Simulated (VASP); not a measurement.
# Shear deformation potential and splitting of the conduction L valleys in InAs under biaxial (111) strain

An InAs layer grown on a (111) substrate of larger lattice constant is stretched in its plane and thins along the normal. Its lowest conduction minimum is at Γ, but hot or strongly confined electrons can reach the four L valleys, and this strain makes those valleys unequal. I want one constant that gives the splitting at any such strain, and I want to know whether it still serves at 2 % tension, a case I keep out of the fit.

## From the strain tensor to a splitting

To first order, a non-degenerate valley shifts linearly with strain:

ΔE = Σᵢⱼ Dᵢⱼ εᵢⱼ

An L valley has a threefold axis, the unit vector â. A symmetric tensor D that is unchanged by rotation about this axis can contain only the unit tensor and the product ââ, which gives the form of Herring and Vogt:

ΔE = Ξ_d Tr ε + Ξ_u â·ε·â

Dropping the higher powers of strain is the main approximation, and the one I mean to test. The strain also shifts the two sublattices against each other along [111]. That shift is itself proportional to the shear at first order, so with relaxed atoms it is absorbed in Ξ_u.

For strain ε⊥ along the normal n and ε∥ across it,

ε = ε∥ 1 + (ε⊥ − ε∥) nn

â·ε·â = ε∥ + δ (â·n)², with δ = ε⊥ − ε∥

With n along [111], the valley on the normal has (â·n)² = 1. For [−111] the cosine is (−1 + 1 + 1)/3 = 1/3, so (â·n)² = 1/9, and the other two valleys give the same. Subtracting,

S = E([111]) − E([−111]) = Ξ_u δ (1 − 1/9) = (8/9) Ξ_u δ

The trace term is common to all four valleys and drops out. So does the valence top from which the energies are counted, which is welcome because the runs omit spin-orbit coupling, and in InAs that coupling moves the valence top appreciably. As a check, a normal along [001] gives (â·n)² = 1/3 for every L valley, and the splitting vanishes as symmetry demands.

## Fitting the constant

| quantity | symbol | value | unit | origin |
| --- | --- | --- | --- | --- |
| strain along the normal [111] of the case to be predicted | ε_⊥^* | −1.214 | % | computed [1] |
| imposed in-plane strain of the case to be predicted | ε_∥^* | 2 | % | imposed in the run |
| mean in-plane stress, tension positive | σ^* | 2.14 | GPa | computed [1] |
| height of these valleys above the Γ minimum, unstrained | Δ_0^iv | 1.17 | eV | computed [2] |
| height of the lower set above the lowest Γ minimum in the strained case | Δ_*^iv | 0.970 | eV | computed [2] |

[1] Computed: VASP 6.6.1, plane waves and PAW, PBEsol, atoms relaxed at each strain.

[2] Computed: VASP 6.6.1, plane waves and PAW, HSE06, no spin-orbit coupling, on cells and atoms relaxed with PBEsol.

Biaxial (111) series: valley energies above the valence top at Γ; δ = ε⊥ − ε∥; S = E([111]) − E([−111]) (computed: VASP 6.6.1, plane waves and PAW, HSE06, no spin-orbit coupling, on cells and atoms relaxed with PBEsol; strains from the relaxation):

| ε∥ (%) | ε⊥ (%) | E([111]) (eV) | E([−111]) (eV) | δ (%) | S (eV) | δ² | δ·S |
| --- | --- | --- | --- | --- | --- | --- | --- |
| −1.0 | 0.643 | 1.7834 | 1.5836 | 1.643 | 0.1998 | 2.6994 | 0.32827 |
| −0.5 | 0.328 | 1.7109 | 1.6109 | 0.828 | 0.1000 | 0.6856 | 0.08280 |
| 0.5 | −0.328 | 1.5084 | 1.6064 | −0.828 | −0.0980 | 0.6856 | 0.08114 |
| 1.0 | −0.629 | 1.3929 | 1.5808 | −1.629 | −0.1879 | 2.6536 | 0.30609 |
| sum |  |  |  |  |  | 6.7242 | 0.79830 |

I fit S = kδ through the origin, since the unstrained valleys are equal. Setting the derivative of Σ(S − kδ)² to zero gives

k = Σ δS / Σ δ²

If S also contains a term bδ², the fitted slope changes by b Σδ³/Σδ². The rows come in nearly opposite pairs, so Σδ³ almost vanishes and the quadratic term hardly touches k.

k = 0.79830 eV·% / 6.7242 %² = 0.1187 eV per %

A strain of 1 % is 0.01, hence the factor of 100:

Ξ_u = (9/8) × 100 × 0.1187 = 13.35 eV

To see what the averaging hides, I take the two outer rows singly, first compression (c), then tension (t):

Ξ_u⁽ᶜ⁾ = 112.5 × 0.1998 / 1.643 = 13.68 eV

Ξ_u⁽ᵗ⁾ = 112.5 × (−0.1879) / (−1.629) = 12.98 eV

The constant is therefore not quite constant: it falls towards tension, which is where I am about to use it.

## The case at 2 % tension

δ* = −1.214 − 2.000 = −3.214 %

S* = (8/9) × 13.35 eV × (−3.214)/100 = −0.3814 eV

The negative sign puts the single [111] valley below the other three. The mean of the four is

Ē = (E([111]) + 3E([−111]))/4

so E([111]) − Ē = (3/4)S, and the lower set, here one valley, drops by

Ē − E_low = −(3/4) × (−0.3814) = 0.286 eV

For a layer specified by stress, I need the change of δ with in-plane stress near rest, and take it as a central difference between two rows.

Rows of the tested kind either side of rest (computed: VASP 6.6.1, plane waves and PAW, PBEsol, atoms relaxed at each strain):

| imposed strain (%) | δ (%) | σ (GPa, tension +) |
| --- | --- | --- |
| −1.0 | 1.643 | −1.175 |
| 1.0 | −1.629 | 1.098 |

dS/dσ = (8/9) Ξ_u dδ/dσ

dS/dσ = 10 × (8/9) × 13.35 × (−1.629 − 1.643) / (1.098 + 1.175) = −171 meV/GPa

The factor of 10 turns eV·% into meV.

## Letting the constant drift

The simplest repair is to let Ξ_u vary linearly with δ, which adds a quadratic term to S. I carry the line through the two single-row values out to δ*:

Ξ_u(δ*) = 12.98 + (13.68 − 12.98) × (−3.214 + 1.629) / (1.643 + 1.629)

Ξ_u(δ*) = 12.98 + 0.7000 × (−1.585) / 3.272 = 12.64 eV

S*⁽²⁾ = (8/9) × 12.64 × (−3.214)/100 = −0.3611 eV

| step | symbol | value | unit |
| --- | --- | --- | --- |
| slope of the splitting against δ | k | 0.1187 | eV per % |
| shear deformation potential | Ξ_u | 13.35 | eV |
| the same from the row at ε∥ = −1.0 % alone | Ξ_u^(c) | 13.68 | eV |
| and from the row at ε∥ = 1.0 % alone | Ξ_u^(t) | 12.98 | eV |
| shear measure of the case to be predicted, strain along the normal or axis less strain across it | δ^* | −3.214 | % |
| predicted splitting E([111]) − E([−111]) | S^* | −0.3814 | eV |
| splitting for each GPa of in-plane stress, near rest | dS/dσ | −171 | meV/GPa |
| Ξ_u carried along the line through the two single-row values to δ* | Ξ_u(δ^*) | 12.64 | eV |
| splitting with this drift (second order in δ) | S^*(2) | −0.3611 | eV |
| drop of the lower set below the mean energy of all these valleys | Ē-E_low | 0.286 | eV |

| quantity | estimate | reference | unit | estimate less reference |
| --- | --- | --- | --- | --- |
| valley splitting E([111]) − E([−111]), biaxial strain in the (111) plane, imposed strain 2.0 % | −0.3814 | −0.3551 (a) | eV | −0.026 (−7.4 %) |
| the same, with the drift of Ξ_u | −0.3611 | −0.3551 (a) | eV | −0.0060 (−1.7 %) |

(a) Full calculation of the withheld case, as in [2].

## What the miss says

The reference is an HSE06 calculation of the withheld case, with the same functional and the same kind of relaxed cell as the fitted rows. The miss therefore measures mainly the linear law and its extrapolation. The HSE06 runs use a coarse k mesh, however, and I show no test on a denser one, so differences of a few meV may be partly numerical. The error of HSE06 itself, for a real crystal, comes on top.

The linear law makes the splitting too large by 0.026 eV, or 7.4 %. The drift, taken from the two outer fitted rows alone, removes 0.020 eV of this. A second-order term of that size would account for most of the miss, but this one case cannot separate it from higher orders. An HSE06 run at 2 % compression belongs to the same series, and I have left it out here. Set against the case at 2 % tension, it would separate the even powers of strain from the odd ones and test the drift on the other side.

The origin of the remaining 1.7 % stays open. The line through the outer rows falls by 0.7000 / 3.272 = 0.21 eV per % of δ, too gently to reach the withheld case, where Ξ_u = 112.5 × 0.3551 / 3.214 = 12.43 eV. Yet the fall does not steepen steadily with tension. The row at 0.5 % gives Ξ_u = 112.5 × 0.0980 / 0.828 = 13.32 eV. From there to 1 % tension Ξ_u falls by (13.32 − 12.98) / (1.629 − 0.828) = 0.42 eV per % of δ, and from 1 to 2 % by (12.98 − 12.43) / (3.214 − 1.629) = 0.35 eV per %. The steepest stretch thus lies inside the fitted range. Terms of third order or higher in S and numerical error may both play a part, and these rows do not tell them apart.

The drop of the lower valley below the mean carries the same relative error, so 0.286 eV is too large by about 0.02 eV.

Measured from Γ, the gain is smaller. The computed height of the lowest L valley above the Γ minimum shrinks from 1.17 to 0.970 eV, a change of 0.20 eV. The Γ minimum has moved down relative to the mean of the L valleys, as I would expect: this strain increases the volume, and the Γ conduction state responds to volume more strongly than the L states do. The threshold for intervalley transfer is therefore lower in the stretched layer.

## Where the formula holds

- **Strain:** up to about 1 % in the plane, the single value of 13.35 eV reproduces the outer rows to about 3 %. At 2 % tension the single value still serves for an estimate, with the 7.4 % error found above, and the drifting Ξ_u comes closer. Neither is tested here at compression stronger than 1 %. There, and beyond 2 % tension, each strain needs its own band calculation.
- **Temperature:** the formula describes a static strain. Warming shifts all four valleys together to first order, and thermal expansion alone does not split them. A thermal mismatch with the substrate does change δ.
- **Thickness:** in a film a few nanometres thick, confinement adds its own splitting, because the valleys have different masses along the normal; a confined-state calculation then takes over. In a thick film, misfit dislocations relax the strain, and the δ that remains must be used.
- **Doping:** carriers in the Γ valley leave the strain splitting nearly untouched. At very high density, band filling and carrier interactions decide whether the L valleys are occupied.

Measured cost of this study's runs, whether or not they are used above (VASP, InAs, 2 atoms, cutoff 450 eV), on shared hosts:

| run | level | k-mesh | hardware | runs | wall time |
| --- | --- | --- | --- | --- | --- |
| cell relaxation | PBEsol | 9×9×9 | 16 MPI ranks of Intel Xeon 6975P-C (Granite Rapids) | 2 | 3.8 to 7 s each |
| relaxation of atoms | PBEsol | 9×9×9 | 4 MPI ranks of Intel Xeon 6975P-C (Granite Rapids) | 19 | 5.2 to 22 s each |
| SCF | PBEsol | 4×4×4 | 4 MPI ranks of Intel Xeon 6975P-C (Granite Rapids) | 7 | 2.2 to 3.2 s each |
| SCF and bands | HSE06 | 4×4×4 | 4 MPI ranks of Intel Xeon 6975P-C (Granite Rapids) | 7 | 84 s to 2.3 min each |
| SCF and bands | PBEsol | 7×7×7 | 4 MPI ranks of Intel Xeon 6975P-C (Granite Rapids) | 6 | 5 to 7 s each |
